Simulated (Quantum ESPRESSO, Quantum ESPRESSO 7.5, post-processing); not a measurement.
**1T-PtTe2, 1 layer: solver and mixing choices**

Which eigensolver and mixing suits 1T-PtTe2, 1 layer? The physics should not care; the clock does.

Calculated with Quantum ESPRESSO 7.5; plane-wave DFT, PBE, GBRV ultrasoft pseudopotentials.

This is a report of a sequence of runs, with most program output left out.

### Step 1. Starting point

The cell holds 3 atoms: 2 Te and 1 Pt. Cell: a = 4.020 Å, b = 4.020 Å, c = 19.448 Å, α = 90.0°, β = 90.0°, γ = 120.0°. It derives from PtTe2. Vacuum lies along c.

### Step 2. Ground state: david, local-TF mixing, beta 0.4, history 8

The first run is the reference of the series.

The input, c0.in:

```
&control
  prefix = 'c0'
  outdir = './out'
  pseudo_dir = './pseudo'
  calculation = 'scf'
  tprnfor = .true.
/
&system
  ibrav = 0
  nat = 3
  ntyp = 2
  ecutwfc = 40
  ecutrho = 200
  occupations = 'smearing'
  smearing = 'fd'
  degauss = 0.004
  assume_isolated = 'esm'
  esm_bc = 'bc1'
/
&electrons
  conv_thr = 1e-07
  mixing_beta = 0.4
  electron_maxstep = 80
  mixing_mode = 'local-TF'
  diagonalization = 'david'
  mixing_ndim = 8
/
ATOMIC_SPECIES
  Te  127.6000  te_pbe_v1.uspp.F.UPF
  Pt  195.0840  pt_pbe_v1.4.uspp.F.UPF
CELL_PARAMETERS angstrom
  4.02000000000000 0.00000000000000 0.00000000000000
  -2.01000000000000 3.48142212321344 0.00000000000000
  0.00000000000000 0.00000000000000 19.44832677557552
ATOMIC_POSITIONS crystal
  Te  0.666666666667 0.333333333333 -0.062944406576
  Pt  0.000000000000 0.000000000000 0.000000000000
  Te  0.333333333333 0.666666666667 0.062944406576
K_POINTS automatic
  6 6 1 0 0 0
```

The run is started by

```bash
$ OMP_NUM_THREADS=1 mpirun -n 4 pw.x -nk 2 -in c0.in > c0.out
```

Wall time 20 s (4 MPI ranks of Arm Neoverse V1, shared host); peak memory 0.63 GiB; 79 s of CPU time.

Numbers from this step:

* free energy: -3588.2843 eV
* Fermi energy: -4.267 eV
* valence top, on the run's zero: -4.817 eV
* conduction bottom, on the run's zero: -3.743 eV
* gap by band count: 1.074 eV
* vacuum line at the lower end of the cell, over the valence top: 4.817 eV
* vacuum line at the upper end of the cell, over the valence top: 4.817 eV

Electrostatic potential energy of an electron; zero at the highest filled level of the SCF mesh. The potential energy, planar mean by z:

z (Å), potential energy, planar mean (eV) and a bar from the least value:
```
     -9.5        4.8 ####################
     -9.0        4.8 ####################
     -8.5        4.8 ####################
     -8.0        4.8 ####################
     -7.5        4.8 ####################
     -7.0        4.8 ####################
     -6.5        4.8 ####################
     -6.0        4.8 ####################
     -5.5        4.8 ####################
     -5.0        4.8 ####################
     -4.5        4.8 ####################
     -4.0        4.8 ####################
     -3.5        4.7 ####################
     -3.0        4.4 ###################
     -2.5        3.2 ##################
     -2.0        2.5 #################
     -1.5       14.1 ##############################
     -1.0       13.6 #############################
     -0.5       -5.9 ########
      0.0      -12.9 
      0.5       -5.9 ########
      1.0       13.6 #############################
      1.5       14.1 ##############################
      2.0        2.5 #################
      2.5        3.2 ##################
      3.0        4.4 ###################
      3.5        4.7 ####################
      4.0        4.8 ####################
      4.5        4.8 ####################
      5.0        4.8 ####################
      5.5        4.8 ####################
      6.0        4.8 ####################
      6.5        4.8 ####################
      7.0        4.8 ####################
      7.5        4.8 ####################
      8.0        4.8 ####################
      8.5        4.8 ####################
      9.0        4.8 ####################
      9.5        4.8 ####################
```

The program's own clock; routines nest. Time by routine:

```csv
routine,wall time (s),calls
PWSCF,19.18,1
electrons,18.27,1
c_bands,8.93,20
cegterg,8.15,80
h_psi,5.71,679
vloc_psi,4.73,679
fftw,4.67,11908
mix_rho,3.34,20
sum_band,3.1,20
newd,2.06,21
ffts,1.68,2378
v_of_rho,0.94,21
calbec,0.61,775
init_run,0.53,1
```

The vacuum levels are read from the outermost 0.7 Å of the cell on either side.

The run needed 20 iterations to bring the estimated error under 1e-07 Ry; the largest force on any atom, held or free, is 2.18 eV/Å, so this geometry is far from relaxed and its levels are not those of the real material.

Inside the slab this potential holds the local part of the pseudopotentials, which can be repulsive at the nuclei; only its value in the vacuum has a meaning of its own.

### Step 3. Self-consistent run: david, plain mixing, beta 0.4, history 8

c1.in is the input of step 2 with these lines changed:

```diff
@@ -1,3 +1,3 @@
 &control
-  prefix = 'c0'
+  prefix = 'c1'
   outdir = './out'
@@ -23,3 +23,3 @@
   electron_maxstep = 80
-  mixing_mode = 'local-TF'
+  mixing_mode = 'plain'
   diagonalization = 'david'
```

The run is started by

```bash
$ OMP_NUM_THREADS=1 mpirun -n 4 pw.x -nk 2 -in c1.in > c1.out
```

It took 13 s on 4 MPI ranks; peak memory 0.42 GiB.

This step gave:

| Item | Value |
| --- | --- |
| Fermi energy | -4.268 eV |
| valence top, on the run's zero | -4.818 eV |
| conduction bottom, on the run's zero | -3.744 eV |
| vacuum line at the lower end of the cell, over the valence top | 4.818 eV |
| vacuum line at the upper end of the cell, over the valence top | 4.818 eV |

The program's own clock; routines nest. Time by routine:

```csv
routine,wall time (s),calls
PWSCF,12.85,1
electrons,11.93,1
c_bands,6.92,16
cegterg,6.41,64
h_psi,4.53,516
vloc_psi,3.77,516
fftw,3.74,9272
sum_band,2.55,16
newd,1.7,17
v_of_rho,0.77,17
init_run,0.54,1
calbec,0.49,596
fft,0.41,230
h_psi:calbec,0.38,516
```

Counted from each run's own zero (the valence top), the vacuum level differs from the first run's by +1 meV.

### Step 4. Ground state: david, plain mixing, beta 0.7, history 8

c2.in is the input of step 3 with these lines changed:

```diff
@@ -1,3 +1,3 @@
 &control
-  prefix = 'c1'
+  prefix = 'c2'
   outdir = './out'
@@ -21,3 +21,3 @@
   conv_thr = 1e-07
-  mixing_beta = 0.4
+  mixing_beta = 0.7
   electron_maxstep = 80
```

The run is started by

```bash
$ OMP_NUM_THREADS=1 mpirun -n 4 pw.x -nk 2 -in c2.in > c2.out
```

Wall time 17 s (4 MPI ranks); peak memory 0.56 GiB; 67 s of CPU time.

This step gave:

- Fermi energy: -4.267 eV
- valence top, on the run's zero: -4.817 eV
- conduction bottom, on the run's zero: -3.743 eV
- vacuum line at the lower end of the cell, over the valence top: 4.817 eV
- vacuum line at the upper end of the cell, over the valence top: 4.817 eV

The program's own clock; routines nest. Time by routine:

```csv
routine,wall time (s),calls
PWSCF,16.38,1
electrons,15.46,1
c_bands,8.91,21
cegterg,8.24,84
h_psi,5.85,610
vloc_psi,4.87,610
fftw,4.81,12176
sum_band,3.31,21
newd,2.19,22
v_of_rho,0.99,22
calbec,0.62,710
init_run,0.53,1
fft,0.51,295
h_psi:calbec,0.48,610
```

Counted from each run's own zero (the valence top), the vacuum level differs from the first run's by -0 meV.

### Step 5. Self-consistent run: david, TF mixing, beta 0.4, history 8

c3.in is the input of step 4 with these lines changed:

```diff
@@ -1,3 +1,3 @@
 &control
-  prefix = 'c2'
+  prefix = 'c3'
   outdir = './out'
@@ -21,5 +21,5 @@
   conv_thr = 1e-07
-  mixing_beta = 0.7
+  mixing_beta = 0.4
   electron_maxstep = 80
-  mixing_mode = 'plain'
+  mixing_mode = 'TF'
   diagonalization = 'david'
```

The run is started by

```bash
$ OMP_NUM_THREADS=1 mpirun -n 4 pw.x -nk 2 -in c3.in > c3.out
```

The job ended after 16 s (4 MPI ranks; peak memory 0.6 GiB).

This step gave:

```
Fermi energy                                                   : -4.264 eV
valence top, on the run's zero                                 : -4.814 eV
conduction bottom, on the run's zero                           : -3.740 eV
vacuum line at the lower end of the cell, over the valence top : 4.814 eV
vacuum line at the upper end of the cell, over the valence top : 4.814 eV
```

The program's own clock; routines nest. Time by routine:

```csv
routine,wall time (s),calls
PWSCF,15.79,1
electrons,14.86,1
c_bands,8.29,21
cegterg,7.77,84
h_psi,5.54,610
vloc_psi,4.6,610
fftw,4.59,11354
sum_band,3.34,21
newd,2.19,22
v_of_rho,1,22
calbec,0.6,710
init_run,0.54,1
fft,0.51,295
h_psi:calbec,0.46,610
```

Counted from each run's own zero (the valence top), the vacuum level differs from the first run's by -3 meV.

### Step 6. Self-consistent run: david, local-TF mixing, beta 0.7, history 8

c4.in is the input of step 5 with these lines changed:

```diff
@@ -1,3 +1,3 @@
 &control
-  prefix = 'c3'
+  prefix = 'c4'
   outdir = './out'
@@ -21,5 +21,5 @@
   conv_thr = 1e-07
-  mixing_beta = 0.4
+  mixing_beta = 0.7
   electron_maxstep = 80
-  mixing_mode = 'TF'
+  mixing_mode = 'local-TF'
   diagonalization = 'david'
```

The run is started by

```bash
$ OMP_NUM_THREADS=1 mpirun -n 4 pw.x -nk 2 -in c4.in > c4.out
```

Run time: 14 s. Hardware: 4 MPI ranks; peak memory 0.54 GiB.

This step gave:

- Fermi energy: -4.268 eV
- valence top, on the run's zero: -4.818 eV
- conduction bottom, on the run's zero: -3.744 eV
- vacuum line at the lower end of the cell, over the valence top: 4.818 eV
- vacuum line at the upper end of the cell, over the valence top: 4.818 eV

The program's own clock; routines nest. Time by routine:

```csv
routine,wall time (s),calls
PWSCF,13.9,1
electrons,12.98,1
c_bands,6.44,14
cegterg,6.06,56
h_psi,4.24,519
vloc_psi,3.51,519
fftw,3.45,8786
mix_rho,2.28,14
sum_band,2.2,14
newd,1.5,15
ffts,1.15,1628
v_of_rho,0.68,15
init_run,0.54,1
calbec,0.46,591
```

Counted from each run's own zero (the valence top), the vacuum level differs from the first run's by +0 meV.

### Step 7. SCF with pw.x: david, local-TF mixing, beta 0.2, history 8

c5.in is the input of step 6 with these lines changed:

```diff
@@ -1,3 +1,3 @@
 &control
-  prefix = 'c4'
+  prefix = 'c5'
   outdir = './out'
@@ -21,3 +21,3 @@
   conv_thr = 1e-07
-  mixing_beta = 0.7
+  mixing_beta = 0.2
   electron_maxstep = 80
```

The run is started by

```bash
$ OMP_NUM_THREADS=1 mpirun -n 4 pw.x -nk 2 -in c5.in > c5.out
```

Wall time 23 s (4 MPI ranks); peak memory 0.65 GiB; 93 s of CPU time.

The program's own clock; routines nest. Time by routine:

```csv
routine,wall time (s),calls
PWSCF,22.7,1
electrons,21.78,1
c_bands,9.95,25
cegterg,9.06,100
h_psi,6.47,694
vloc_psi,5.38,694
fftw,5.36,13588
mix_rho,4.25,25
sum_band,3.92,25
newd,2.57,26
ffts,2.12,3003
v_of_rho,1.17,26
calbec,0.69,810
fft,0.59,347
```

Counted from each run's own zero (the valence top), the vacuum level differs from the first run's by +0 meV.

### Step 8. Self-consistent run: david, local-TF mixing, beta 0.4, history 4

c6.in is the input of step 7 with these lines changed:

```diff
@@ -1,3 +1,3 @@
 &control
-  prefix = 'c5'
+  prefix = 'c6'
   outdir = './out'
@@ -21,3 +21,3 @@
   conv_thr = 1e-07
-  mixing_beta = 0.2
+  mixing_beta = 0.4
   electron_maxstep = 80
@@ -25,3 +25,3 @@
   diagonalization = 'david'
-  mixing_ndim = 8
+  mixing_ndim = 4
 /
```

The run is started by

```bash
$ OMP_NUM_THREADS=1 mpirun -n 4 pw.x -nk 2 -in c6.in > c6.out
```

The job ended after 18 s (4 MPI ranks; peak memory 0.64 GiB).

Read from the output:

| Property | Result |
| --- | --- |
| Fermi energy | -4.264 eV |
| valence top, on the run's zero | -4.814 eV |
| conduction bottom, on the run's zero | -3.740 eV |
| vacuum line at the lower end of the cell, over the valence top | 4.814 eV |
| vacuum line at the upper end of the cell, over the valence top | 4.814 eV |

The program's own clock; routines nest. Time by routine:

```csv
routine,wall time (s),calls
PWSCF,17.17,1
electrons,16.25,1
c_bands,7.79,18
cegterg,7.06,72
h_psi,4.99,577
vloc_psi,4.15,577
fftw,4.1,10316
mix_rho,2.99,18
sum_band,2.84,18
newd,1.88,19
ffts,1.52,2128
v_of_rho,0.86,19
init_run,0.54,1
calbec,0.54,665
```

Counted from each run's own zero (the valence top), the vacuum level differs from the first run's by -3 meV.

### Step 9. SCF with pw.x: cg, local-TF mixing, beta 0.4, history 8

c7.in is the input of step 8 with these lines changed:

```diff
@@ -1,3 +1,3 @@
 &control
-  prefix = 'c6'
+  prefix = 'c7'
   outdir = './out'
@@ -24,4 +24,4 @@
   mixing_mode = 'local-TF'
-  diagonalization = 'david'
-  mixing_ndim = 4
+  diagonalization = 'cg'
+  mixing_ndim = 8
 /
```

The run is started by

```bash
$ OMP_NUM_THREADS=1 mpirun -n 4 pw.x -nk 2 -in c7.in > c7.out
```

The job ended after 14 s (4 MPI ranks; peak memory 0.52 GiB; 56 s of CPU time).

Numbers from this step:

| Item | Value |
| --- | --- |
| Fermi energy | -4.267 eV |
| valence top, on the run's zero | -4.817 eV |
| conduction bottom, on the run's zero | -3.743 eV |
| vacuum line at the lower end of the cell, over the valence top | 4.817 eV |
| vacuum line at the upper end of the cell, over the valence top | 4.817 eV |

The program's own clock; routines nest. Time by routine:

```csv
routine,wall time (s),calls
PWSCF,13.45,1
electrons,12.53,1
c_bands,6.49,13
ccgdiagg,5.21,52
h_psi,4.44,2524
hs_1psi,3.92,2472
vloc_psi,3.21,2524
fftw,3.13,7768
mix_rho,2.1,13
sum_band,2.04,13
newd,1.39,14
wfcrot,1.18,52
ffts,1.06,1503
calbec,0.97,5064
```

Counted from each run's own zero (the valence top), the vacuum level differs from the first run's by -0 meV.

### Step 10. Ground state: ppcg, local-TF mixing, beta 0.4, history 8

c8.in is the input of step 9 with these lines changed:

```diff
@@ -1,3 +1,3 @@
 &control
-  prefix = 'c7'
+  prefix = 'c8'
   outdir = './out'
@@ -24,3 +24,3 @@
   mixing_mode = 'local-TF'
-  diagonalization = 'cg'
+  diagonalization = 'ppcg'
   mixing_ndim = 8
```

The run is started by

```bash
$ OMP_NUM_THREADS=1 mpirun -n 4 pw.x -nk 2 -in c8.in > c8.out
```

Elapsed: 0.49 s, on 4 MPI ranks; peak memory 0.09 GiB.

The input was rejected at the start.

The fault put into the input: an eigensolver that this release has dropped (electrons.diagonalization = "ppcg").

The message: “iosys (1): PPCG diagonalization not supported anymore (Dec. 2024)”. This release no longer has that solver; david, paro or rmm-davidson serve.

### Step 11. Self-consistent run: paro, local-TF mixing, beta 0.4, history 8

c9.in is the input of step 10 with these lines changed:

```diff
@@ -1,3 +1,3 @@
 &control
-  prefix = 'c8'
+  prefix = 'c9'
   outdir = './out'
@@ -24,3 +24,3 @@
   mixing_mode = 'local-TF'
-  diagonalization = 'ppcg'
+  diagonalization = 'paro'
   mixing_ndim = 8
```

The run is started by

```bash
$ OMP_NUM_THREADS=1 mpirun -n 4 pw.x -nk 2 -in c9.in > c9.out
```

The job ended after 25 s (4 MPI ranks; peak memory 0.42 GiB; 1.7 min of CPU time).

This step gave:

| Quantity | Value |
| --- | --- |
| Fermi energy | -4.268 eV |
| valence top, on the run's zero | -4.818 eV |
| conduction bottom, on the run's zero | -3.744 eV |
| vacuum line at the lower end of the cell, over the valence top | 4.818 eV |
| vacuum line at the upper end of the cell, over the valence top | 4.818 eV |

The program's own clock; routines nest. Time by routine:

```csv
routine,wall time (s),calls
PWSCF,24.86,1
electrons,23.93,1
c_bands,18.31,12
paro_k,16.81,48
h_psi,11.11,1808
vloc_psi,9,1808
fftw,8.17,20434
mix_rho,1.95,12
sum_band,1.9,12
newd,1.31,13
calbec,1.14,1872
h_psi:calbec,1.05,1808
ffts,0.98,1378
add_vuspsi,0.97,1808
```

Counted from each run's own zero (the valence top), the vacuum level differs from the first run's by +1 meV.

### Step 12. SCF with pw.x: rmm-davidson, local-TF mixing, beta 0.4, history 8

c10.in is the input of step 11 with these lines changed:

```diff
@@ -1,3 +1,3 @@
 &control
-  prefix = 'c9'
+  prefix = 'c10'
   outdir = './out'
@@ -24,3 +24,3 @@
   mixing_mode = 'local-TF'
-  diagonalization = 'paro'
+  diagonalization = 'rmm-davidson'
   mixing_ndim = 8
```

The run is started by

```bash
$ OMP_NUM_THREADS=1 mpirun -n 4 pw.x -nk 2 -in c10.in > c10.out
```

Elapsed: 16 s, on 4 MPI ranks; peak memory 0.65 GiB.

Read from the output:

```
Fermi energy                                                   : -4.267 eV
valence top, on the run's zero                                 : -4.817 eV
conduction bottom, on the run's zero                           : -3.743 eV
vacuum line at the lower end of the cell, over the valence top : 4.817 eV
vacuum line at the upper end of the cell, over the valence top : 4.817 eV
```

The program's own clock; routines nest. Time by routine:

```csv
routine,wall time (s),calls
PWSCF,15.76,1
electrons,14.84,1
c_bands,5.92,19
h_psi,4.31,395
fftw,3.65,9288
vloc_psi,3.6,395
mix_rho,3.19,19
sum_band,2.97,19
crmmdiagg,2.58,56
newd,1.96,20
ffts,1.6,2253
wfcrot,1.44,60
v_of_rho,0.91,20
init_run,0.53,1
```

Counted from each run's own zero (the valence top), the vacuum level differs from the first run's by -0 meV.

### Step 13. The series side by side

All levels:

```csv
level,vacuum level over the valence top (eV),its change from the first (meV),energy from the first (meV an atom),SCF iterations,wall time (s),peak memory (GiB),CPU time (s)
"david, local-TF mixing, beta 0.4, history 8",4.817,0,0,20,19.73,0.63,78.63
"david, plain mixing, beta 0.4, history 8",4.818,0.5083,2.72e-4,16,13.4,0.42,53.31
"david, plain mixing, beta 0.7, history 8",4.817,-0.04833,-9.07e-5,21,16.93,0.56,67.42
"david, TF mixing, beta 0.4, history 8",4.814,-3.423,-1.36e-4,21,16.34,0.6,65.06
"david, local-TF mixing, beta 0.7, history 8",4.818,0.475,-9.07e-5,14,14.45,0.54,57.5
"david, local-TF mixing, beta 0.2, history 8",4.818,0.285,1.36e-4,25,23.25,0.65,92.69
"david, local-TF mixing, beta 0.4, history 4",4.814,-2.793,0,18,17.72,0.64,70.59
"cg, local-TF mixing, beta 0.4, history 8",4.817,-0.3633,-4.54e-5,13,14,0.52,55.69
"paro, local-TF mixing, beta 0.4, history 8",4.818,1.127,-1.36e-4,12,25.41,0.42,101.3
"rmm-davidson, local-TF mixing, beta 0.4, history 8",4.817,-0.3633,-1.81e-4,19,16.3,0.65,64.93
```

### Step 14. What came out

| Property | Result |
| --- | --- |
| fastest | david, plain mixing, beta 0.4, history 8: 13 s, 16 iterations |
| slowest that converged | paro, local-TF mixing, beta 0.4, history 8: 25 s, 12 iterations |
| fewest iterations | paro, local-TF mixing, beta 0.4, history 8: 12 |
| largest change of the vacuum level | 3 meV |

The fastest choice is david, plain mixing, beta 0.4, history 8: 13 s, 16 iterations. The converged runs took 12 to 25 iterations and agree within 5 meV in the vacuum level; counts also move with the parallel layout and the random start, so differences of a few iterations rank nothing. Refused or stopped by an error: ppcg, local-TF mixing, beta 0.4, history 8. The times come from a shared host and are rough. Peak memory is sampled during the run and can miss the peak. The geometry is as built, not relaxed.

[Logs are printed without paths, hosts, clocks, repeated set-up lines and the standing remarks that a program may print on its own settings, such as how far it seeks lower states.]

[Hosts, paths, dates, database ids (printed as entryN), source tags and the programs' standing remarks are cut or masked in the printed files.]

[Maps of the electrostatic potential energy from the unnamed code leave out the sawtooth potential of an applied field or a dipole correction, so their vacuum need not be flat; planar profiles and work functions include it.]
